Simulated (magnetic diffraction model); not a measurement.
## Which magnetic order? Cs2MnCuCl6

Space group Fm-3m (no. 225), a = 10.0330 Å.

| site | atom | x | y | z |
| --- | --- | --- | --- | --- |
| 8c | Cs | 1/4 | 3/4 | 3/4 |
| 4b | Cu | 1/2 | 0 | 0 |
| 4a | Mn | 0 | 0 | 0 |
| 24e | Cl | 0 | 0 | 0.7602 |

This is a made-up structure (elements placed in a structure type, unrelaxed), so the numbers test the method and describe no known phase.

Only Cu and Mn are taken to order (form factors of Cu2+ and Mn2+); orders and moment sizes are assumed, and not adapted to the symmetry. Radiation: neutrons of λ = 1.594 Å, 5° to 75°; isotropic B of 0.29 Å² (Cs), 0.43 Å² (Cu), 0.32 Å² (Mn) and 0.42 Å² (Cl). The intensities are simulated: I ∝ L Σ (|F_N|² + |F_M⊥|²) for unpolarised neutrons, with F_M = 2.695 fm/μB × Σ f(s) S exp(2πi Q·r) exp(−B s²) at Q = H ± k (one set where k and −k are equivalent), only the part normal to Q counting and L = 1/(sin²θ cos θ). For collinear order S is the moment m, which repeats by lattice and centring translations R with the sign exp(−2πi k·R). Form factors are spin-only for 3d ions and dipole or tabulated for f ions, scattering lengths are Sears's of 1992, and absorption is left out. A label names one of the reflections at its angle. The strongest nuclear line in the range is 100, and lines under 0.2 are left out.

Above the ordering temperature:

| 2θ (°) | index | I |
| --- | --- | --- |
| 15.82 | (1 1 1) | 5.8 |
| 18.28 | (2 0 0) | 8.4 |
| 25.97 | (2 2 0) | 0.9 |
| 30.55 | (3 1 1) | 12.8 |
| 31.95 | (2 2 2) | 100.0 |
| 37.05 | (4 0 0) | 71.2 |
| 40.52 | (3 3 1) | 14.4 |
| 41.62 | (4 2 0) | 6.2 |
| 45.80 | (4 2 2) | 0.8 |
| 48.76 | (5 1 1) | 5.9 |
| 53.41 | (4 4 0) | 71.9 |
| 56.06 | (5 3 1) | 3.2 |
| 56.93 | (6 0 0) | 4.3 |
| 62.79 | (5 3 3) | 3.5 |
| 63.60 | (6 2 2) | 83.6 |
| 66.78 | (4 4 4) | 32.5 |
| 69.12 | (7 1 1) | 5.7 |
| 69.90 | (6 4 0) | 3.0 |
| 72.95 | (6 4 2) | 0.4 |

Below it (cell unchanged):

```csv
2θ (°),I
15.82,10.7
18.28,14.4
25.97,5.8
30.55,15.4
31.95,101.8
37.05,72.1
40.52,15.4
41.62,8.5
45.80,2.4
48.76,6.5
53.41,72.4
56.06,3.7
56.93,5.1
60.32,0.7
62.79,3.7
63.60,84.0
66.78,32.6
69.12,5.8
69.90,3.3
72.95,0.8
```

**Question.** Find the propagation vector, then choose among these models:
A. collinear moments along [001], 0.89 μB on Cu and 4.39 μB on Mn; signs + at (1/2, 0, 0), − at (0, 0, 0)
B. collinear moments along [101], 0.89 μB on Cu and 4.39 μB on Mn; signs + at (1/2, 0, 0), − at (0, 0, 0)
C. collinear moments along [001], 0.89 μB on Cu and 4.39 μB on Mn; signs + at (1/2, 0, 0), + at (0, 0, 0)
D. collinear moments along [101], 0.89 μB on Cu and 4.39 μB on Mn; signs + at (1/2, 0, 0), + at (0, 0, 0)

No line moves, and magnetic intensity falls on nuclear lines such as the one at 18.28°, so the magnetic cell equals the chemical primitive cell: k = 0.

Magnetic intensity, observed (below minus above) and for each model:

| 2θ (°) | index | observed | A | B | C | D |
| --- | --- | --- | --- | --- | --- | --- |
| 15.82 | (1 1 1) | 4.8 | 11.2 | 11.2 | 4.8 | 4.8 |
| 18.28 | (2 0 0) | 6.0 | 2.6 | 2.6 | 6.0 | 6.0 |
| 25.97 | (2 2 0) | 5.0 | 2.1 | 2.1 | 5.0 | 5.0 |
| 30.55 | (3 1 1) | 2.5 | 6.3 | 6.3 | 2.5 | 2.5 |
| 31.95 | (2 2 2) | 1.8 | 0.7 | 0.7 | 1.8 | 1.8 |
| 40.52 | (3 3 1) | 1.0 | 2.5 | 2.5 | 1.0 | 1.0 |
| 41.62 | (4 2 0) | 2.3 | 0.9 | 0.9 | 2.3 | 2.3 |
| 48.76 | (5 1 1) | 0.6 | 1.7 | 1.7 | 0.6 | 0.6 |

Models C and D match alike on every line, so these data can't choose among them (such ties are often domains of one structure).

The structure used: k = (0 0 0), collinear moments along [001], 0.89 μB on Cu and 4.39 μB on Mn; signs + at (1/2, 0, 0), + at (0, 0, 0).

[Logs are printed without paths, hosts, clocks, repeated set-up lines and the standing remarks that a program may print on its own settings, such as how far it seeks lower states.]
